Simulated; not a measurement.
# Simulated STM of Fe(110)-(2x1)-P, hollow site, part 2 of 3

Aim: Tersoff-Hamann images and vacuum spectra of Fe(110)-(2x1)-P, hollow site.

Plane-wave DFT, PBE-D3(BJ), built-in PAW (the session's first sound run).

So far. Step 2 (Relaxation): The work function of the upper face is 5.10 eV.

## 3. Band densities for the images

This step: plane-wave DFT, PBE-D3(BJ), built-in PAW; Tersoff-Hamann images.

In the Tersoff-Hamann model the current follows the density of the states between the Fermi level and the bias, at the tip's place. That density is a faint tail, so the mesh is dense, empty bands are added and converged tightly, and narrow windows give the spectrum.

input.yaml reads:

```yaml
crystal:
  lattice:
    - [4.9709858177, 0.0, 0.0]
    - [0.8284976363, 2.3433451873, 0.0]
    - [0.0, 0.0, 25.0972221682]
  atoms:
    - { symbol: Fe, position: [0.0, 0.0, 0.3386829006], spin: 2.5 }
    - { symbol: Fe, position: [0.5, 0.0, 0.3386829006], spin: 2.5 }
    - { symbol: Fe, position: [0.25, 0.5, 0.4195442982], spin: 2.5 }
    - { symbol: Fe, position: [0.75, 0.5, 0.4195442982], spin: 2.5 }
    - { symbol: Fe, position: [-0.0003195338, -0.0005895834, 0.497983593], spin: 2.5 }
    - { symbol: Fe, position: [0.4997042571, -0.0006963437, 0.4991843697], spin: 2.5 }
    - { symbol: Fe, position: [0.2375675987, 0.5295714584, 0.5767540746], spin: 2.5 }
    - { symbol: Fe, position: [0.7614074328, 0.4675962685, 0.576796805], spin: 2.5 }
    - { symbol: P, position: [0.4984642055, 0.997096815, 0.6420158782] }
magnetization:
  spin_polarized: true
kpoints:
  mp_grid: { grid: [14, 26, 1] }
hamiltonian:
  xc: pbe
  dispersion: d3bj
scf:
  occupations: { method: fermi_dirac, width: 0.05 }
  convergence: { dr2_threshold: 1.0e-09 }
  n_extra_bands: 20
efield:
  axis: 3
  dipole_correction: true
  ramp_position: 0.97
  ramp_width: 0.06
output:
  band_densities:
    - { e_range: [-0.2, 0] }
    - { e_range: [-0.7, 0] }
    - { e_range: [-1.5, 0] }
    - { e_range: [0, 0.2] }
    - { e_range: [0, 0.7] }
    - { e_range: [0, 1.5] }
    - { e_range: [-2.0, -1.8] }
    - { e_range: [-1.8, -1.6] }
    - { e_range: [-1.6, -1.4] }
    - { e_range: [-1.4, -1.2] }
    - { e_range: [-1.2, -1.0] }
    - { e_range: [-1.0, -0.8] }
    - { e_range: [-0.8, -0.6] }
    - { e_range: [-0.6, -0.4] }
    - { e_range: [-0.4, -0.2] }
    - { e_range: [0.2, 0.4] }
    - { e_range: [0.4, 0.6] }
    - { e_range: [0.6, 0.8] }
    - { e_range: [0.8, 1.0] }
    - { e_range: [1.0, 1.2] }
    - { e_range: [1.2, 1.4] }
    - { e_range: [1.4, 1.6] }
    - { e_range: [1.6, 1.8] }
    - { e_range: [1.8, 2.0] }
  band_residual_tolerance: 0.0001
  dos: { projected: true, e_range: [-5, 4] }
  write_potential: true
  write_density: true
  volumetric_format: npy
```

The run is started by

```console
dft run input.yaml --threads 4 --pin off --max-ram 6144MiB --backend cpu --events-out ev --progress --plain --runs-dir out
```

Numbers of over 12 decimals in the logs are rounded to 6 here.

What it wrote:

```text
Warning: the band count 87 (scf.n_extra_bands) hosts the net moment |M| = 20.0000 μB (N_el = 133) but caps the reachable moment at 2·n_bands − N_el = 41.0000 μB, below the 92 bands that the automatic rule leaves for it — a moment growing past the seed, or the majority channel's smearing tail, pins there with fewer empty majority states than that count leaves; raise or omit scf.n_extra_bands unless the cap is intended
[...]
Crystal: 9 atoms, lattice volume = 292.351 Å³
Basis set: ecut = 420 eV, 5709 PW (Γ)
Bands: 87, of which v1, the nominal top of the filled ones, is band 67 counted from 1 (66 counted from 0)
Symmetry: 1 space group operations
k-points: 184 of 364 (time reversal used)
[...]
Starting moments: Σ|m| = 20 μB on 8 of 9 sites
[...]
SCF iter   1: F=—  HF=-36597.843203 eV  |F-HF|=—  |Δ(HF+E_count)|=         —  Δρ=4.00e-2 (↑2.47e-2 ↓4.00e-2)  dr2=1.86e1  dr2_m=1.31e0  M=18.792 μB ∫|m|=19.172 μB  β_m=1.00  ethr=3.10e-3  p=-0.000 e·Å  D=-1.81e-6 V/Å  ΔV_dip=0.00 eV  dr2_dipole=1.05e-1  V_vac-E_F(+/−)=7.44/7.44 eV  ⟨swp⟩=10.2  Hψ=168419  notcnv=0  defer=206
[...]
SCF iter  17: F=-36599.857455 eV  HF=-36599.857455 eV  |F-HF|=6.84e-10  |Δ(HF+E_count)|=  4.37e-11  Δρ=2.51e-7 (↑2.51e-7 ↓1.76e-7)  dr2=8.08e-10  dr2_m=1.40e-11  M=19.143 μB ∫|m|=20.206 μB  ethr=1.00e-12  p=-0.025 e·Å  D=-1.54e-2 V/Å  ΔV_dip=0.39 eV  dr2_dipole=1.22e-10  V_vac-E_F(+/−)=5.10/4.72 eV  ⟨swp⟩=14.7  Hψ=149927  notcnv=0
SCF 1 converged in 17 iterations: F = -36599.857455 eV  dr2 = 8.08e-10
[...]
solved again in the potential of the output density, not every published eigenvalue holds within its bar: in spin ↑, 1252 eigenvalues moved, the lowest at band 6; the one that moved furthest (k=124, band 7), published at -84.758 eV, moved by 0.00018 eV, against a bar of 0.00014 eV; in spin ↓, 1928 eigenvalues moved, the lowest at band 4; the one that moved furthest (k=151, band 5), published at -81.877 eV, moved by 0 [...]
WARN: The input density's exchange-correlation potential varies sharply where the density is thin. Do not read a vacuum level from v_tot or v_xc, or from such a field of the output density. On a cell that repeats whose density bears no net charge and no dipole along the vacuum's axis use v_es (v_loc + v_h of the components); under efield.dipole_correction with no amplitude use v_es + v_field, which holds any external [...]
NSCF: frozen V_eff on 145 k-points
efield: sawtooth ramp at fractional position 0.9700 (kept from the solve that this one continues, or follows in the run), width 0.0600; the density the first Hamiltonian is built on has a dipole p = -0.025 e·Å; the dipole correction subtracts the counter field D = -1.54e-2 V/Å, which shifts the + side's vacuum level by +0.39 eV against the − side's; the planar-averaged density in the ramp window peaks in size at 2.3e-5 e/Å³
SCF converged after 17 iterations
Magnetization: 19.1429 μB (76.0715 up, 56.9285 down)
Absolute magnetization: 20.2071 μB (∫|ρ↑−ρ↓|, with the PAW one-centre terms)
[...]
Per-site moments (μB) at R_I (Å): [(2.658068, 1.025266), (2.682276, 1.025266), (2.434015, 1.004914), (2.433878, 1.004880), (2.356080, 0.989113), (2.428345, 1.014933), (2.123082, 0.919786), (2.128836, 0.919873), (-0.063095, 0.919786)]
Free energy (F): -36599.857455 eV
[...]
Internal energy: -36599.796653 eV  (E = F + TS)
E sigma→0 (E₀):  -36599.827054 eV
Entropy (-TS):   -0.060803 eV (-6.756 meV/atom)
Fermi energy:    3.236181 eV
Dipole field:    D = -0.015386 V/Å  (p = -0.024858 e·Å, saw-weighted, corrected)
Work function:   Φ+ = 5.1040 eV   Φ− = 4.7178 eV
[...]
--- Band table (eV; the first three rows and the last of 368) ---
  k-point 0 ↑: bands = [... 63 lower, 2.0023, 2.0505, 2.0741, 2.0891, 2.1090, 2.1257, 2.1331, 2.2368, ... 16 higher]
  k-point 1 ↑: bands = [... 63 lower, 2.0113, 2.0343, 2.0618, 2.0877, 2.1143, 2.1412, 2.1663, 2.2039, ... 16 higher]
  k-point 2 ↑: bands = [... 63 lower, 1.9532, 1.9979, 2.0359, 2.0462, 2.0596, 2.1493, 2.1514, 2.1856, ... 16 higher]
  k-point 183 ↓: bands = [... 63 lower, 4.3419, 4.4230, 4.6204, 4.8504, 4.8831, 5.0717, 5.0968, 5.3493, ... 16 higher]
--- Band densities, each state counted as filled ---
  window                                       electrons  max residual (eV)  cut levels
  e_range: [-0.2, 0]                 1.035714 + 0.901099             3.5e-6           0
  e_range: [-0.7, 0]                 4.447802 + 4.304945             3.5e-6           0
  e_range: [-1.5, 0]               15.708791 + 11.365385             3.8e-6           0
  e_range: [0, 0.2]                  0.478022 + 0.670330             1.1e-5           0
  e_range: [0, 0.7]                  1.475275 + 2.975275             4.6e-5           0
  e_range: [0, 1.5]                  2.791209 + 9.604396             4.6e-5           0
  e_range: [-2, -1.8]                0.975275 + 0.835165             3.0e-6           0
  e_range: [-1.8, -1.6]              1.631868 + 0.914835             3.1e-6           0
  e_range: [-1.6, -1.4]              2.310440 + 1.851648             3.2e-6           0
  e_range: [-1.4, -1.2]              3.159341 + 1.733516             3.2e-6           0
  e_range: [-1.2, -1]                3.574176 + 1.901099             3.1e-6           0
  e_range: [-1, -0.8]                2.541209 + 1.758242             3.2e-6           0
  e_range: [-0.8, -0.6]              1.486264 + 1.851648             3.1e-6           0
  e_range: [-0.6, -0.4]              1.217033 + 1.348901             3.0e-6           0
  e_range: [-0.4, -0.2]              1.489011 + 1.145604             3.3e-6           0
  e_range: [0.2, 0.4]                0.387363 + 0.837912             8.1e-6           0
  e_range: [0.4, 0.6]                0.412088 + 0.912088             2.4e-5           0
  e_range: [0.6, 0.8]                0.357143 + 1.247253             4.6e-5           0
  e_range: [0.8, 1]                  0.373626 + 1.467033             4.8e-5           0
  e_range: [1, 1.2]                  0.346154 + 1.565934             3.5e-5           0
  e_range: [1.2, 1.4]                0.293956 + 1.802198             3.3e-5           0
  e_range: [1.4, 1.6]                0.307692 + 2.186813             3.1e-5           0
  e_range: [1.6, 1.8]                0.280220 + 2.563187             3.2e-5           0
  e_range: [1.8, 2]                  0.310440 + 2.714286             2.6e-5           0
```

The job ended after 7.6 min (4 threads of AMD EPYC 9R14 (Zen 4), shared host; peak memory 4.6 GiB; 29 min of CPU time).

This step gave:

| Item | Value |
| --- | --- |
| energy at zero smearing | -36599.8271 eV |
| total moment | 19.14 μB |
| work function, lower face | 4.718 eV |
| dipole along the normal | -0.02486 e·Å |
| decay constant at -0.2 V | 1.302 Å⁻¹ |
| decay constant at -0.7 V | 1.331 Å⁻¹ |
| decay constant at -1.5 V | 1.371 Å⁻¹ |
| decay constant at +0.2 V | 1.234 Å⁻¹ |
| decay constant at +0.7 V | 1.221 Å⁻¹ |
| decay constant at +1.5 V | 1.185 Å⁻¹ |
| step between the vacuum levels | 0.3861 eV |

Tip height over the top atom over a1 and a2. Constant current at the density 1.492e-05 e/Å^3, sample bias +0.2 V.

Ten even steps from '0' (2.37 Å) to '9' (3.25 Å):
```
002467899999876420
002457899999876420
002457899999876421
002357899999876421
002356889999876431
002456789999876431
012456789998876421
012457889998875421
012457889998875421
012467889998765421
013467889998765421
013467899998765320
013467899998765320
013467899998865320
013467899999875320
012467899999875420
002467899999875420
002467899999876420
```
Columns: a1 from 0 to 0.944; rows upwards: a2 from 0 to 0.944.

Tip height over the top atom over a1 and a2. Constant current at the density 1.546e-05 e/Å^3, sample bias +0.2 V, tip polarisation 0.4 along the up spin.

Ten even steps from '0' (2.48 Å) to '9' (3.24 Å):
```
002457899999876420
002357899999876420
002356899999876421
002356789999876421
002356789999876421
002356789998876421
012356788998875421
012456788988775421
012456788988765421
012457888988765321
012467889988765321
013467889998765320
013467899998765310
012467899998765310
012467899998865310
012467899999875310
002467899999875320
002467899999875420
```
Columns: a1 from 0 to 0.944; rows upwards: a2 from 0 to 0.944.

Tip height over the top atom over a1 and a2. Constant current at the density 1.665e-06 e/Å^3, sample bias +0.7 V, tip polarisation 0.4 along the up spin.

Ten even steps from '_' (4.28 Å) to '@' (4.64 Å):
```
____..--++**%%@@@@@@@@@@%%**++--..__
____..--++**%%@@@@@@@@@@%%**++--..__
____..--++**%%@@@@@@@@@@%%**++--..__
____..--++**%%@@@@@@@@@@%%**++--..__
____..--++**%%%%@@@@@@@@%%**++--..__
____..--++**##%%@@@@@@@@%%**++--..__
____..--++**##%%@@@@@@%%%%**++--..__
____..--++**##%%@@@@@@%%##**++--..__
____..--++**##%%@@@@@@%%##**++--..__
____..--++**%%%%@@@@@@%%##**++--..__
____::--++**%%%%@@@@@@%%##**==--..__
____::--++**%%@@@@@@@@%%##**==--..__
____::--++**%%@@@@@@@@%%##**==--..__
____::--++##%%@@@@@@@@%%##**++--..__
____::--++##%%@@@@@@@@@@%%**++--..__
____..--++##%%@@@@@@@@@@%%**++--..__
____..--++##%%@@@@@@@@@@%%**++--..__
____..--++**%%@@@@@@@@@@%%**++--..__
```
Columns: a1 from 0 to 0.944; rows upwards: a2 from 0 to 0.944.

Tip height over the top atom over a1 and a2. Constant current at the density 2.302e-07 e/Å^3, sample bias -0.2 V.

Ten even steps from '_' (4.22 Å) to '@' (4.66 Å):
```
____..--++##%%@@@@@@@@@@%%##++--..__
____..--++**%%@@@@@@@@@@%%##++--::__
____..--++**%%@@@@@@@@@@%%##++--::__
____..--++**%%@@@@@@@@@@%%##++--::__
____..--++**%%%%@@@@@@@@%%##++--::__
____..--++**%%%%@@@@@@@@%%**++--::__
____..--++**##%%@@@@@@%%%%**++--::__
____::--++**%%%%@@@@@@%%%%**++--::__
____::--++**%%%%@@@@@@%%##**++--..__
____::--++**%%%%@@@@@@%%##**++--..__
____::--++**%%@@@@@@@@%%##**++--..__
____::--++##%%@@@@@@@@%%##**++--..__
____::--++##%%@@@@@@@@%%##**++--..__
____::--++##%%@@@@@@@@@@%%**++--..__
____::--++##%%@@@@@@@@@@%%**++--..__
____::--++##%%@@@@@@@@@@%%**++--..__
____::--++##%%@@@@@@@@@@%%**++--..__
____..--++##%%@@@@@@@@@@%%##++--..__
```
Columns: a1 from 0 to 0.944; rows upwards: a2 from 0 to 0.944.

Density over a1 and a2. Constant height 4.5 Å over the top atom, sample bias -1.5 V.

Ten even steps from '_' (0.77 × 1e-6 e/Å³) to '@' (2.42 × 1e-6 e/Å³):
```
______::--++##%%@@@@@@%%##++--::..__
______::--++**%%@@@@@@%%##++--::..__
______..--++**%%@@@@@@%%##++--::..__
______..--==**##@@@@@@%%##++--::..__
______..--==**##%%@@@@%%**++--::..__
______..--==**##%%@@%%%%**++--::..__
______..--==**##%%%%%%##**++--::..__
______::--==**##%%%%%%##**==--::..__
____..::--==**##%%%%%%##**==--::____
____..::--++**##%%%%%%##**==--..____
____..::--++**##%%%%%%##**==--..____
____..::--++**%%%%%%%%##**==--..____
____..::--++##%%@@@@%%##**==--..____
____..::--++##%%@@@@%%##**==--..____
____..::--++##%%@@@@@@%%**==--..____
____..::--++##%%@@@@@@%%**++--..____
____..::--++##%%@@@@@@%%**++--::____
____..::--++##%%@@@@@@%%##++--::____
```
Columns: a1 from 0 to 0.944; rows upwards: a2 from 0 to 0.944.

Table of local density of states 4 A over the top atom by energy, zero at the Fermi level; values in e/(Å³ eV):

| energy (eV) | mean over the cell | over P (atom 9) | over Fe (atom 7) |
| --- | --- | --- | --- |
| -1.90 | 1.9e-6 | 3.1e-6 | 1.8e-6 |
| -1.70 | 2.9e-6 | 4.9e-6 | 2.8e-6 |
| -1.50 | 3.3e-6 | 5.3e-6 | 3.1e-6 |
| -1.30 | 4.1e-6 | 6.6e-6 | 3.8e-6 |
| -1.10 | 4.1e-6 | 6.5e-6 | 3.8e-6 |
| -0.90 | 3.4e-6 | 5.4e-6 | 3.1e-6 |
| -0.70 | 4.5e-6 | 6.9e-6 | 4.3e-6 |
| -0.50 | 3.4e-6 | 5.2e-6 | 3.2e-6 |
| -0.30 | 4.3e-6 | 6.5e-6 | 4.0e-6 |
| -0.10 | 4.2e-6 | 6.4e-6 | 4.0e-6 |
| 0.10 | 6.3e-6 | 9.2e-6 | 6.1e-6 |
| 0.30 | 8.9e-6 | 1.3e-5 | 8.6e-6 |
| 0.50 | 9.6e-6 | 1.4e-5 | 9.3e-6 |
| 0.70 | 1.1e-5 | 1.5e-5 | 1.0e-5 |
| 0.90 | 1.0e-5 | 1.4e-5 | 1.0e-5 |
| 1.10 | 9.0e-6 | 1.3e-5 | 8.8e-6 |
| 1.30 | 8.9e-6 | 1.3e-5 | 8.6e-6 |
| 1.50 | 1.1e-5 | 1.5e-5 | 1.1e-5 |
| 1.70 | 1.6e-5 | 2.1e-5 | 1.6e-5 |
| 1.90 | 1.7e-5 | 2.2e-5 | 1.7e-5 |

The spin polarisation of the vacuum states at 4 A by energy, zero at the Fermi level:

| energy (eV) | mean over the cell | over P (atom 9) | over Fe (atom 7) |
| --- | --- | --- | --- |
| -1.90 | -0.198 | -0.213 | -0.189 |
| -1.70 | -0.0860 | -0.0856 | -0.0845 |
| -1.50 | 0.221 | 0.220 | 0.225 |
| -1.30 | 0.415 | 0.429 | 0.420 |
| -1.10 | 0.120 | 0.107 | 0.126 |
| -0.90 | 0.286 | 0.242 | 0.320 |
| -0.70 | -0.0184 | -0.0721 | 0.00844 |
| -0.50 | 0.532 | 0.467 | 0.560 |
| -0.30 | 0.657 | 0.654 | 0.664 |
| -0.10 | 0.434 | 0.427 | 0.430 |
| 0.10 | 0.0400 | -0.0322 | 0.0560 |
| 0.30 | -0.0869 | -0.182 | -0.0673 |
| 0.50 | -0.213 | -0.259 | -0.199 |
| 0.70 | -0.0982 | -0.116 | -0.0998 |
| 0.90 | -0.112 | -0.120 | -0.121 |
| 1.10 | -0.151 | -0.144 | -0.153 |
| 1.30 | -0.307 | -0.313 | -0.315 |
| 1.50 | 0.240 | 0.260 | 0.231 |
| 1.70 | -0.0288 | 0.0441 | -0.0371 |
| 1.90 | -0.0412 | 0.00137 | -0.0447 |

States from -0.7 to 0 eV. Table of planar mean of the window's density by height over the top atom:

| height over the top atom (Å) | planar mean of the window's density (e/Å³) |
| --- | --- |
| 1.50 | 0.00231 |
| 1.75 | 0.00119 |
| 2.00 | 6.1e-4 |
| 2.25 | 3.1e-4 |
| 2.50 | 1.6e-4 |
| 2.75 | 8.1e-5 |
| 3.00 | 4.1e-5 |
| 3.25 | 2.1e-5 |
| 3.50 | 1.1e-5 |
| 3.75 | 5.6e-6 |
| 4.00 | 2.9e-6 |
| 4.25 | 1.5e-6 |
| 4.50 | 7.6e-7 |
| 4.75 | 3.9e-7 |
| 5.00 | 2.0e-7 |
| 5.25 | 1.1e-7 |
| 5.50 | 5.5e-8 |
| 5.75 | 2.9e-8 |
| 6.00 | 1.5e-8 |
| 6.25 | 7.9e-9 |
| 6.50 | 4.1e-9 |
| 6.75 | 2.2e-9 |
| 7.00 | 1.2e-9 |

Projected DOS per atom over height of the atomic layer and energy from the Fermi level. Layers: Fe2 Fe2 Fe2 Fe2 P from below.

Values in states/eV, 22 rows by 5 columns, each cell a mean:
```
0.17 0.22 0.18 0.20 0.30
0.22 0.24 0.22 0.21 0.28
0.28 0.32 0.29 0.28 0.40
0.54 0.59 0.57 0.41 0.42
1.52 2.08 1.66 0.83 0.52
1.77 1.68 1.72 1.27 0.40
1.30 1.15 1.24 1.29 0.41
1.02 0.70 0.90 1.47 0.52
0.77 0.49 0.59 1.06 0.50
0.99 0.60 0.59 0.70 0.34
1.91 1.65 1.37 1.04 0.41
2.05 2.21 1.98 1.67 0.48
3.11 3.71 3.28 2.50 0.48
2.16 1.71 2.19 2.54 0.43
1.42 0.86 0.94 1.35 0.53
1.89 1.34 1.28 1.71 0.79
1.65 1.47 1.57 1.70 0.73
1.61 1.80 1.76 1.48 0.71
0.73 0.85 1.07 1.25 0.74
0.94 1.01 0.82 0.87 0.69
0.47 0.86 0.98 0.76 0.65
0.30 0.46 0.57 0.52 0.56
```
Columns: height of the atomic layer (Å) from 8.5 to 16.1 (not evenly spaced); rows upwards: energy from the Fermi level (eV) from -4.97 to 3.92.

Site moment by atom:

| atom | site moment (μB) |
| --- | --- |
| Fe1 | 2.66 |
| Fe2 | 2.68 |
| Fe3 | 2.43 |
| Fe4 | 2.43 |
| Fe5 | 2.36 |
| Fe6 | 2.43 |
| Fe7 | 2.12 |
| Fe8 | 2.13 |
| P9 | -0.06 |

Spin density in the ca plane at fractional y = 0.000, with atoms of Fe and P within 0.2 Å of it.

Ten even steps from '0' (0.0 e/Å³) to '9' (4.7 e/Å³), each cell a mean:
```
00266100000001551000000000000000000000000000
00000000000000000000000000000000000000000000
00000000000000000000000000000000000000000000
00000000000000000000000000000000000000000000
00011000000000110000000000000000000000000000
00266100000001561000000000000000000000000000
00299200000002892000000000000000000000000000
00122000000000221000000000000000000000000000
00000000000000000000000000000000000000000000
00000000000000000000000000000000000000000000
00000000000000000000000000000000000000000000
00122000000001220000000000000000000000000000
00399200000002882000000000000000000000000000
```
Columns run along c (16.0 Å, from fractional 0.29 to 0.93 of the cell), rows up along a (5.0 Å). Atoms in or near the plane, at fractional coordinates: Fe at (0.34, 0.00), Fe at (0.34, 0.50), Fe at (0.50, 0.00), Fe at (0.50, 0.50), P at (0.64, 0.50).

Band density in the ca plane at fractional y = 0.000, with atoms of Fe and P within 0.2 Å of it.

Ten steps, logarithmic in the rise over the least value, from '0' (0.00 Å⁻³) to '9' (0.37 Å⁻³), each cell a mean:
```
13699521000025885210111100000000000000000000
23466311111113553111111100000000000000000000
22333211111101221111111110000000000000000000
22333211111101221111111111110000000000000000
23466311111013563111101122221000000000000000
23699521000025896210001112321000000000000000
13699521000126996310001101321000000000000000
23577411110014774210001122321000000000000000
23344211111012342111111122210000000000000000
22332111111101111111111111100000000000000000
22344211111112332111111100000000000000000000
23577421111014774111111100000000000000000000
13699621000026995210011100000000000000000000
```
Columns run along c (16.0 Å, from fractional 0.29 to 0.93 of the cell), rows up along a (5.0 Å). Atoms in or near the plane, at fractional coordinates: Fe at (0.34, 0.00), Fe at (0.34, 0.50), Fe at (0.50, 0.00), Fe at (0.50, 0.50), P at (0.64, 0.50).

Band density in the ca plane at fractional y = 0.000, with atoms of Fe and P within 0.2 Å of it.

Values in Å⁻³, 7 rows by 16 columns, each cell a mean:
```
0.1 0.6 0.0 0.0 0.0 0.5 0.0 0.0 0.0 0.0 0.0 0.0 0.0 0.0 0.0 0.0
0.0 0.1 0.0 0.0 0.0 0.0 0.0 0.0 0.0 0.0 0.0 0.0 0.0 0.0 0.0 0.0
0.1 0.3 0.0 0.0 0.0 0.3 0.0 0.0 0.0 0.0 0.0 0.0 0.0 0.0 0.0 0.0
0.1 1.1 0.0 0.0 0.1 1.1 0.1 0.0 0.0 0.0 0.0 0.0 0.0 0.0 0.0 0.0
0.0 0.2 0.0 0.0 0.0 0.1 0.0 0.0 0.0 0.0 0.0 0.0 0.0 0.0 0.0 0.0
0.0 0.1 0.0 0.0 0.0 0.1 0.0 0.0 0.0 0.0 0.0 0.0 0.0 0.0 0.0 0.0
0.1 0.9 0.0 0.0 0.1 0.8 0.0 0.0 0.0 0.0 0.0 0.0 0.0 0.0 0.0 0.0
```
Columns run along c (16.0 Å, from fractional 0.29 to 0.93 of the cell), rows up along a (5.0 Å). Atoms in or near the plane, at fractional coordinates: Fe at (0.34, 0.00), Fe at (0.34, 0.50), Fe at (0.50, 0.00), Fe at (0.50, 0.50), P at (0.64, 0.50).

By hand: a state at energy E under a flat barrier decays with κ = 0.512 √(barrier in eV) Å⁻¹. For the window at +0.2 V the mean barrier is 5.10 − (+0.10) = 5.00 eV, so κ = 1.15 Å⁻¹ for states at the zone centre; the fit gives 1.23 Å⁻¹. It is larger, as for states with momentum along the surface, which decay faster.

Over the biases and setpoints the corrugation runs from 0.37 to 0.96 Å.

(Part 2 of 3 ends here.)

[Logs are printed without paths, hosts, clocks, repeated set-up lines and the standing remarks that a program may print on its own settings, such as how far it seeks lower states.]

[Hosts, paths, dates, database ids (printed as entryN), source tags and the programs' standing remarks are cut or masked in the printed files.]
